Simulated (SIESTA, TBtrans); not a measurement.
# Green-function transport: benzoquinonedithiolate between adatoms on two Pt(111) faces, 3 x 3 cell

A study of how the conductance of benzoquinonedithiolate between adatoms on two Pt(111) faces, 3 x 3 cell changes with the level of theory. The current runs along the third cell vector; the first and last atoms are layers of the leads.

Program: SIESTA 5.4.2 and TBtrans 5.4.2. Level of theory: PBE, numerical atomic orbitals (DZP), PseudoDojo norm-conserving files converted to PSML; other levels are named step by step, in the first sound run; inputs show where later runs differ. Results are calculated unless marked as measured.

Most raw output is cut from this account.

## Step 1: Set-up

The cell holds 86 atoms: 74 Pt, 2 S, 2 H, 6 C and 2 O. Its edges and angles: a = 8.422 Å, b = 8.422 Å, c = 30.261 Å, α = 90.0°, β = 90.0°, γ = 60.0°. Regions: left electrode layer, 27 atoms (27 Pt); scattering region, 32 atoms (20 Pt, 2 S, 2 H, 6 C and 2 O); right electrode layer, 27 atoms (27 Pt). The structure's axis is c.

## Step 2: The electrode

First the electrode alone: a periodic run of one principal layer, saved for the self-energies. Its Fermi level is the reference for all that follows.

Contents of ELEC.fdf:

```
SystemLabel ELEC
NumberOfAtoms 27
NumberOfSpecies 5
%block ChemicalSpeciesLabel
  1 78 Pt
  2 16 S
  3 1 H
  4 6 C
  5 8 O
%endblock ChemicalSpeciesLabel
LatticeConstant 1.0 Ang
%block LatticeVectors
  8.421642 0.000000 0.000000
  4.210821 7.293356 0.000000
  0.000000 0.000000 6.876242
%endblock LatticeVectors
AtomicCoordinatesFormat Ang
%block AtomicCoordinatesAndAtomicSpecies
  0.000000 0.000000 1.146040 1
  1.403607 2.431119 1.146040 1
  2.807214 4.862237 1.146040 1
  2.807214 0.000000 1.146040 1
  4.210821 2.431119 1.146040 1
  5.614428 4.862237 1.146040 1
  5.614428 0.000000 1.146040 1
  7.018035 2.431119 1.146040 1
  8.421642 4.862237 1.146040 1
  1.403607 0.810373 3.438121 1
  2.807214 3.241491 3.438121 1
  4.210821 5.672610 3.438121 1
  4.210821 0.810373 3.438121 1
  5.614428 3.241491 3.438121 1
  7.018035 5.672610 3.438121 1
  7.018035 0.810373 3.438121 1
  8.421642 3.241491 3.438121 1
  9.825249 5.672610 3.438121 1
  2.807214 1.620746 5.730201 1
  4.210821 4.051864 5.730201 1
  5.614428 6.482983 5.730201 1
  5.614428 1.620746 5.730201 1
  7.018035 4.051864 5.730201 1
  8.421642 6.482983 5.730201 1
  8.421642 1.620746 5.730201 1
  9.825249 4.051864 5.730201 1
  11.228856 6.482983 5.730201 1
%endblock AtomicCoordinatesAndAtomicSpecies
XC.Functional GGA
XC.Authors PBE
PAO.BasisSize DZP
PAO.EnergyShift 0.01 Ry
PAO.SplitNorm 0.15
Mesh.Cutoff 300 Ry
ElectronicTemperature 300 K
Spin non-polarized
MaxSCFIterations 200
SCF.MustConverge true
SCF.DM.Tolerance 0.0001
SCF.H.Tolerance 0.001 eV
SCF.Mixer.Method Pulay
SCF.Mixer.Weight 0.05
SCF.Mixer.History 10
WriteMullikenPop 1
%block kgrid.MonkhorstPack
  4 0 0 0.0
  0 4 0 0.0
  0 0 14 0.0
%endblock kgrid.MonkhorstPack
Diag.ParallelOverK true
TS.HS.Save true
TS.DE.Save true
```

Launch:

```console
$ OMP_NUM_THREADS=1 mpirun -n 4 siesta ELEC.fdf > dzp.lead.out
```

Wall time 3 min (4 MPI ranks of Arm Neoverse V1, shared host); peak memory 1.2 GiB.

This step gave:

| Item | Value |
| --- | --- |
| free energy | -95917.2798 eV |
| Fermi energy | -2.052 eV |
| orbitals | 513 |
| largest coupling past the next principal layer | 0 eV |

SIESTA lists orbital radii in bohr. The longest on the lead's atoms, 6.39 bohr, is 3.38 Å, so two such orbitals overlap up to 6.77 Å; the nearest atoms of layers two apart are 9.31 Å apart. The projectors of the pseudopotentials let the Hamiltonian reach a little farther than the overlap.

A principal layer may touch only the next one. The stored Hamiltonian has no element past the next layer.

## Step 3: The junction at zero bias, case PBE, DZP

This step: PBE, numerical atomic orbitals (DZP), PseudoDojo norm-conserving files converted to PSML; periodic run of the junction (SIESTA 5.4.2).

The junction runs as a periodic cell, and its Hamiltonian is saved for the transmission.

Contents of DEV.fdf:

```
SystemLabel DEV
NumberOfAtoms 86
NumberOfSpecies 5
%block ChemicalSpeciesLabel
  1 78 Pt
  2 16 S
  3 1 H
  4 6 C
  5 8 O
%endblock ChemicalSpeciesLabel
LatticeConstant 1.0 Ang
%block LatticeVectors
  8.421642 0.000000 0.000000
  4.210821 7.293356 0.000000
  0.000000 0.000000 30.261497
%endblock LatticeVectors
AtomicCoordinatesFormat Ang
%block AtomicCoordinatesAndAtomicSpecies
  0.000000 0.000000 1.146040 1
  1.403607 2.431119 1.146040 1
  2.807214 4.862237 1.146040 1
  2.807214 0.000000 1.146040 1
  4.210821 2.431119 1.146040 1
  5.614428 4.862237 1.146040 1
  5.614428 0.000000 1.146040 1
  7.018035 2.431119 1.146040 1
  8.421642 4.862237 1.146040 1
  1.403607 0.810373 3.438121 1
  2.807214 3.241491 3.438121 1
  4.210821 5.672610 3.438121 1
  4.210821 0.810373 3.438121 1
  5.614428 3.241491 3.438121 1
  7.018035 5.672610 3.438121 1
  7.018035 0.810373 3.438121 1
  8.421642 3.241491 3.438121 1
  9.825249 5.672610 3.438121 1
  2.807214 1.620746 5.730201 1
  4.210821 4.051864 5.730201 1
  5.614428 6.482983 5.730201 1
  5.614428 1.620746 5.730201 1
  7.018035 4.051864 5.730201 1
  8.421642 6.482983 5.730201 1
  8.421642 1.620746 5.730201 1
  9.825249 4.051864 5.730201 1
  11.228856 6.482983 5.730201 1
  4.210821 2.431119 7.793074 1
  3.253422 1.878339 9.866783 2
  5.596554 3.231186 10.908431 3
  3.817071 2.203771 11.472617 4
  4.957046 2.861956 11.702358 4
  1.924325 1.110964 12.470519 5
  2.978819 1.719793 12.608424 4
  5.442831 3.142433 13.068911 4
  6.497325 3.751262 13.206817 5
  3.464604 2.000271 13.974977 4
  4.604578 2.658457 14.204718 4
  2.825096 1.631042 14.768904 3
  5.168224 2.983892 15.810553 2
  4.210821 2.431119 17.884262 1
  1.403607 0.810373 19.947134 1
  2.807214 3.241491 19.947134 1
  4.210821 5.672610 19.947134 1
  4.210821 0.810373 19.947134 1
  5.614428 3.241491 19.947134 1
  7.018035 5.672610 19.947134 1
  7.018035 0.810373 19.947134 1
  8.421642 3.241491 19.947134 1
  9.825249 5.672610 19.947134 1
  2.807214 1.620746 22.239215 1
  4.210821 4.051864 22.239215 1
  5.614428 6.482983 22.239215 1
  5.614428 1.620746 22.239215 1
  7.018035 4.051864 22.239215 1
  8.421642 6.482983 22.239215 1
  8.421642 1.620746 22.239215 1
  9.825249 4.051864 22.239215 1
  11.228856 6.482983 22.239215 1
  0.000000 0.000000 24.531295 1
  1.403607 2.431119 24.531295 1
  2.807214 4.862237 24.531295 1
  2.807214 0.000000 24.531295 1
  4.210821 2.431119 24.531295 1
  5.614428 4.862237 24.531295 1
  5.614428 0.000000 24.531295 1
  7.018035 2.431119 24.531295 1
  8.421642 4.862237 24.531295 1
  1.403607 0.810373 26.823376 1
  2.807214 3.241491 26.823376 1
  4.210821 5.672610 26.823376 1
  4.210821 0.810373 26.823376 1
  5.614428 3.241491 26.823376 1
  7.018035 5.672610 26.823376 1
  7.018035 0.810373 26.823376 1
  8.421642 3.241491 26.823376 1
  9.825249 5.672610 26.823376 1
  2.807214 1.620746 29.115456 1
  4.210821 4.051864 29.115456 1
  5.614428 6.482983 29.115456 1
  5.614428 1.620746 29.115456 1
  7.018035 4.051864 29.115456 1
  8.421642 6.482983 29.115456 1
  8.421642 1.620746 29.115456 1
  9.825249 4.051864 29.115456 1
  11.228856 6.482983 29.115456 1
%endblock AtomicCoordinatesAndAtomicSpecies
XC.Functional GGA
XC.Authors PBE
PAO.BasisSize DZP
PAO.EnergyShift 0.01 Ry
PAO.SplitNorm 0.15
Mesh.Cutoff 300 Ry
ElectronicTemperature 300 K
Spin non-polarized
MaxSCFIterations 200
SCF.MustConverge true
SCF.DM.Tolerance 0.0001
SCF.H.Tolerance 0.001 eV
SCF.Mixer.Method Pulay
SCF.Mixer.Weight 0.05
SCF.Mixer.History 10
WriteMullikenPop 1
%block kgrid.MonkhorstPack
  4 0 0 0.0
  0 4 0 0.0
  0 0 2 0.0
%endblock kgrid.MonkhorstPack
%block TS.Elecs
  Left
  Right
%endblock TS.Elecs
%block TS.Elec.Left
  HS ELEC.TSHS
  chemical-potential Left
  semi-inf-direction -A3
  electrode-position 1
  bulk false
  Eta 0.0001 eV
  Out-of-core true
  tbt.Out-of-core false
%endblock TS.Elec.Left
%block TS.Elec.Right
  HS ELEC.TSHS
  chemical-potential Right
  semi-inf-direction +A3
  electrode-position end -1
  bulk false
  Eta 0.0001 eV
  Out-of-core true
  tbt.Out-of-core false
%endblock TS.Elec.Right
%block TS.ChemPots
  Left
  Right
%endblock TS.ChemPots
%block TS.ChemPot.Left
  mu V/2
  contour.eq
    begin
      C-Left
      T-Left
    end
%endblock TS.ChemPot.Left
%block TS.Contour.C-Left
  part circle
  from -120.0 eV + V/2 to -10 kT + V/2
  points 40
  method g-legendre
%endblock TS.Contour.C-Left
%block TS.Contour.T-Left
  part tail
  from prev to inf
  points 10
  method g-fermi
%endblock TS.Contour.T-Left
%block TS.ChemPot.Right
  mu -V/2
  contour.eq
    begin
      C-Right
      T-Right
    end
%endblock TS.ChemPot.Right
%block TS.Contour.C-Right
  part circle
  from -120.0 eV - V/2 to -10 kT - V/2
  points 40
  method g-legendre
%endblock TS.Contour.C-Right
%block TS.Contour.T-Right
  part tail
  from prev to inf
  points 10
  method g-fermi
%endblock TS.Contour.T-Right
TS.Elecs.Neglect.Principal true
TS.Contours.Eq.Pole 2.5 eV
%block TS.Contours.nEq
  neq
%endblock TS.Contours.nEq
%block TS.Contour.nEq.neq
  part line
  from -|V|/2 - 5 kT to |V|/2 + 5 kT
  delta 0.02 eV
  method mid-rule
%endblock TS.Contour.nEq.neq
SaveElectrostaticPotential true
DM.UseSaveDM true
SolutionMethod diagon
TS.HS.Save true
```

Launch:

```console
$ OMP_NUM_THREADS=1 mpirun -n 4 siesta DEV.fdf > dzp.scf0.out
```

Wall time 62 min (4 MPI ranks); peak memory 1.9 GiB.

This step gave:

```yaml
free_energy: -265375.7023 eV
fermi_energy: -3.371 eV
orbitals: 1546
```

This run is periodic; the leads' self-energies come in only at the next step. The largest force on an atom between the electrode layers is 2.1 eV/Å, so this geometry lies well off its minimum at this level.

## Step 4: Transmission at zero bias, case PBE, DZP

This step: PBE, numerical atomic orbitals (DZP), PseudoDojo norm-conserving files converted to PSML; Hamiltonian of the periodic cell between leads' self-energies (TBtrans 5.4.2).

With the Hamiltonian fixed, the transmission follows on an energy grid along the real axis; no further self-consistency is needed.

Contents of TBT.fdf:

```
TS.Voltage 0 eV
TBT.HS DEV.TSHS
%block TBT.k
  4 0 0 0.0
  0 4 0 0.0
  0 0 1 0.0
%endblock TBT.k
%block TBT.Contour.line
  from -1.02 eV to 1.02 eV
  delta 0.04 eV
  method mid-rule
%endblock TBT.Contour.line
TBT.T.Bulk true
TBT.DOS.Gf true
TBT.T.Eig 3
TBT.Elecs.Eta 0.0001 eV
%include DEV.fdf
```

Launch:

```console
$ OMP_NUM_THREADS=1 mpirun -n 4 tbtrans TBT.fdf > dzp.tbt0.out
```

Elapsed: 29 min, on 4 MPI ranks; peak memory 0.7 GiB.

Numbers from this step:

* transmission at the Fermi level: 0.1276
* open channels of the lead: 16.23
* conductance: 0.1285 G₀

One spin. Table of transmission by energy, zero at the Fermi level:

```csv
energy (eV),transmission
-1.000,1.01
-0.920,1.02
-0.800,1.87
-0.720,1.48
-0.600,1.07
-0.520,1.14
-0.480,1.25
-0.440,1.20
-0.320,0.553
-0.240,0.228
-0.160,0.144
-0.040,0.120
0.000,0.128
0.040,0.132
0.160,0.142
0.240,0.124
0.320,0.0404
0.440,0.00341
0.520,0.00555
0.600,0.0134
0.720,0.00312
0.800,0.00408
0.920,0.00721
1.000,0.0113
```

At the mean Fermi level; k in fractions of b1, b2. Transmission by k:

```csv
k1,k2,weight,t
-0.25,-1.10e-17,0.125,0.08276
0,0,0.0625,0.1271
0.5,2.20e-17,0.0625,0.1225
-0.25,0.25,0.125,0.07726
0,0.25,0.125,0.08275
0.25,0.25,0.125,0.1098
0.5,0.25,0.125,0.2166
-0.25,0.5,0.125,0.2166
0,0.5,0.0625,0.1225
0.5,0.5,0.0625,0.09771
```

One spin. Table of open channels of the lead by energy, zero at the Fermi level:

energy (eV), open channels of the lead and a bar from the least value:
```
   -1.000       16.8 ##########################
   -0.920       15.7 #######################
   -0.800       14.6 #####################
   -0.720       13.9 ###################
   -0.600       14.6 #####################
   -0.520       13.9 ###################
   -0.440       16.8 ##########################
   -0.320       17.2 ###########################
   -0.240       17.6 ############################
   -0.160       18.5 ##############################
   -0.040       16.6 ##########################
    0.000       16.2 #########################
    0.040       13.2 ##################
    0.160       11.1 ############
    0.240        9.2 ########
    0.320        7.7 ####
    0.440        9.0 ########
    0.520        7.7 ####
    0.600        6.9 ###
    0.720        6.2 #
    0.800        5.8 
    0.920        5.8 
    1.000        5.8
```

The eigenchannel transmission by energy, zero at the Fermi level:

```csv
energy (eV),channel 1,channel 2,channel 3
-1.000,0.753,0.253,1.7e-4
-0.920,0.816,0.203,0.00138
-0.880,0.857,0.168,0.00777
-0.800,0.964,0.792,0.118
-0.720,0.907,0.544,0.0278
-0.640,0.722,0.487,0.0189
-0.600,0.636,0.418,0.0151
-0.520,0.797,0.328,0.00993
-0.440,0.916,0.268,0.0129
-0.360,0.653,0.210,0.0156
-0.320,0.376,0.158,0.0195
-0.240,0.155,0.0520,0.0211
-0.160,0.113,0.0204,0.0108
-0.120,0.0964,0.0169,0.00877
-0.040,0.100,0.0130,0.00657
0.000,0.111,0.0122,0.00408
0.040,0.116,0.0129,0.00317
0.120,0.140,0.00858,0.00121
0.160,0.134,0.00749,8.7e-4
0.240,0.117,0.00597,5.2e-4
0.320,0.0359,0.00433,2.2e-4
0.360,0.0111,0.00335,1.7e-4
0.440,0.00281,5.1e-4,9.9e-5
0.520,0.00530,1.7e-4,7.2e-5
0.600,0.0125,8.3e-4,6.4e-5
0.640,0.00263,0.00111,5.9e-5
0.720,0.00209,9.9e-4,3.6e-5
0.800,0.00328,7.8e-4,2.4e-5
0.880,0.00521,6.6e-4,1.9e-5
0.920,0.00659,6.1e-4,1.7e-5
1.000,0.0108,5.3e-4,1.4e-5
```

The conductance is 0.128 G0. The largest eigenchannels at the Fermi level pass 0.11, 0.012 and 0.0041 (means over the transverse mesh). By hand: With G0 = 2e²/h = 77.48 µS, G = 0.128 × 77.48 µS = 9.95 µS, a resistance of 100 kΩ a cell.

## Step 5: The junction at zero bias, case basis SZP

This step: PBE, numerical atomic orbitals (SZP), PseudoDojo norm-conserving files converted to PSML; periodic run of the junction (SIESTA 5.4.2).

Changed here: basis SZP. A smaller basis is cheaper as a rule and a larger one more complete; the conductance shows what that is worth. The electrode was run again at this level first.

DEV.fdf, as its differences from that of step 3:

```diff
@@ -107,3 +107,3 @@
 XC.Authors PBE
-PAO.BasisSize DZP
+PAO.BasisSize SZP
 PAO.EnergyShift 0.01 Ry
```

Launch:

```console
$ OMP_NUM_THREADS=1 mpirun -n 4 siesta DEV.fdf > szp.scf0.out
```

Elapsed: 20 min, on 4 MPI ranks; peak memory 1.6 GiB.

This step gave:

| Item | Value |
| --- | --- |
| free energy | -265352.9347 eV |
| Fermi energy | -3.563 eV |
| orbitals | 1060 |

The largest force on an atom between the electrode layers is 3.8 eV/Å, so this geometry lies far from its minimum at this level.

## Step 6: T(E) at 0 V, case basis SZP

This step: PBE, numerical atomic orbitals (SZP), PseudoDojo norm-conserving files converted to PSML; Hamiltonian of the periodic cell between leads' self-energies (TBtrans 5.4.2).

TBT.fdf is that of step 4.

Launch:

```console
$ OMP_NUM_THREADS=1 mpirun -n 4 tbtrans TBT.fdf > szp.tbt0.out
```

It took 9.5 min on 4 MPI ranks; peak memory 0.43 GiB.

This step gave:

```
transmission at the Fermi level : 0.07540
conductance                     : 0.07777 G₀
```

One spin. Table of transmission by energy, zero at the Fermi level:

```csv
energy (eV),transmission
-1.000,1.01
-0.960,1.09
-0.920,1.60
-0.880,1.31
-0.840,1.38
-0.800,1.62
-0.720,1.54
-0.680,1.55
-0.640,1.39
-0.560,1.12
-0.520,0.806
-0.440,0.482
-0.400,0.384
-0.360,0.313
-0.280,0.172
-0.240,0.131
-0.200,0.119
-0.120,0.0779
-0.080,0.0843
-0.040,0.0781
0.000,0.0754
0.040,0.0786
0.080,0.0830
0.120,0.0656
0.200,0.0339
0.240,0.0257
0.280,0.0107
0.360,0.00485
0.400,0.00558
0.440,0.00433
0.520,0.00572
0.560,0.00680
0.640,0.0143
0.680,0.0158
0.720,0.00937
0.800,0.00940
0.840,0.0113
0.880,0.0139
0.960,0.0228
1.000,0.0307
```

The conductance is 0.0778 G0, 0.61 times that of the case PBE, DZP. The largest eigenchannels at the Fermi level pass 0.060, 0.013 and 0.0025 (means over the transverse mesh).

## Step 7: The ladder of levels

This step: transmission of one junction over levels of basis, functional and code, with cost (SIESTA post-processed).

The levels are set side by side. They share one geometry, unless a row names other leads, so they differ by the settings that each row names.

Times from shared hosts. Ladder, by row:

```csv
level,program,"T at E_F, sum over listed spins",conductance (G0),r.m.s. of T(E) from the first row,"core-minutes, all zero-bias steps"
"PBE, DZP",TBtrans,0.1276,0.1285,0,375
basis SZP,TBtrans,0.0754,0.07777,0.2239,123.9
```

1e-10 stands for smaller values and for energies where a level's lead has no channel. The transmission by energy, zero at the Fermi level:

```csv
energy (eV),"PBE, DZP",basis SZP
-1.000,1.01,1.01
-0.920,1.02,1.60
-0.880,1.03,1.31
-0.800,1.87,1.62
-0.720,1.48,1.54
-0.640,1.23,1.39
-0.600,1.07,1.28
-0.520,1.14,0.806
-0.480,1.25,0.671
-0.440,1.20,0.482
-0.360,0.878,0.313
-0.320,0.553,0.231
-0.240,0.228,0.131
-0.160,0.144,0.0923
-0.120,0.122,0.0779
-0.040,0.120,0.0781
0.000,0.128,0.0754
0.040,0.132,0.0786
0.120,0.150,0.0656
0.160,0.142,0.0518
0.240,0.124,0.0257
0.320,0.0404,0.00531
0.360,0.0146,0.00485
0.440,0.00341,0.00433
0.520,0.00555,0.00572
0.600,0.0134,0.00851
0.640,0.00380,0.0143
0.720,0.00312,0.00937
0.800,0.00408,0.00940
0.880,0.00589,0.0139
0.920,0.00721,0.0175
1.000,0.0113,0.0307
```

## Step 8: What came out

| Quantity | Value |
| --- | --- |
| conductance, PBE, DZP | 0.128 G₀ |
| conductance, basis SZP | 0.0778 G₀ |

The conductance is 0.128 G0 by PBE, DZP and spans 0.0778 (basis SZP) to 0.128 G0 (PBE, DZP) over the 2 levels of the ladder counted here; side tests aren't counted. So the choice matters moderately. Among rungs that give a conductance the cost spans 124 to 375 core-minutes on shared hosts, where costs within about 30 % count as alike and the number of cycles enters too; no other level comes within 10 % of the conductance by PBE, DZP. The geometry stands as built, unrelaxed; at zero bias the first case bears forces up to 2.1 eV/Å on atoms away from the electrode layers. Semilocal functionals misplace molecular levels, as a rule towards the Fermi level. The lower face lies in the electrode layer itself, so the junction's own Hamiltonian is kept there and the leads enter by their self-energies alone. In the case PBE, DZP T(E) doesn't run one way near the Fermi level; it lies from 0.12 to 0.15 within 0.08 eV. The transverse mesh and the energy step were not refined, so the conductance is not shown to be converged. Spin-orbit coupling is left out. Of the session's 7 records, 1 is not shown: repeated electrode runs and relaxations, cycles of the same form as earlier ones, some side tests of settings, or summaries that rest on unsound runs.

[Logs are printed without paths, hosts, clocks, repeated set-up lines and the standing remarks that a program may print on its own settings, such as how far it seeks lower states.]

[Hosts, paths, dates, database ids (printed as entryN), source tags and the programs' standing remarks are cut or masked in the printed files.]
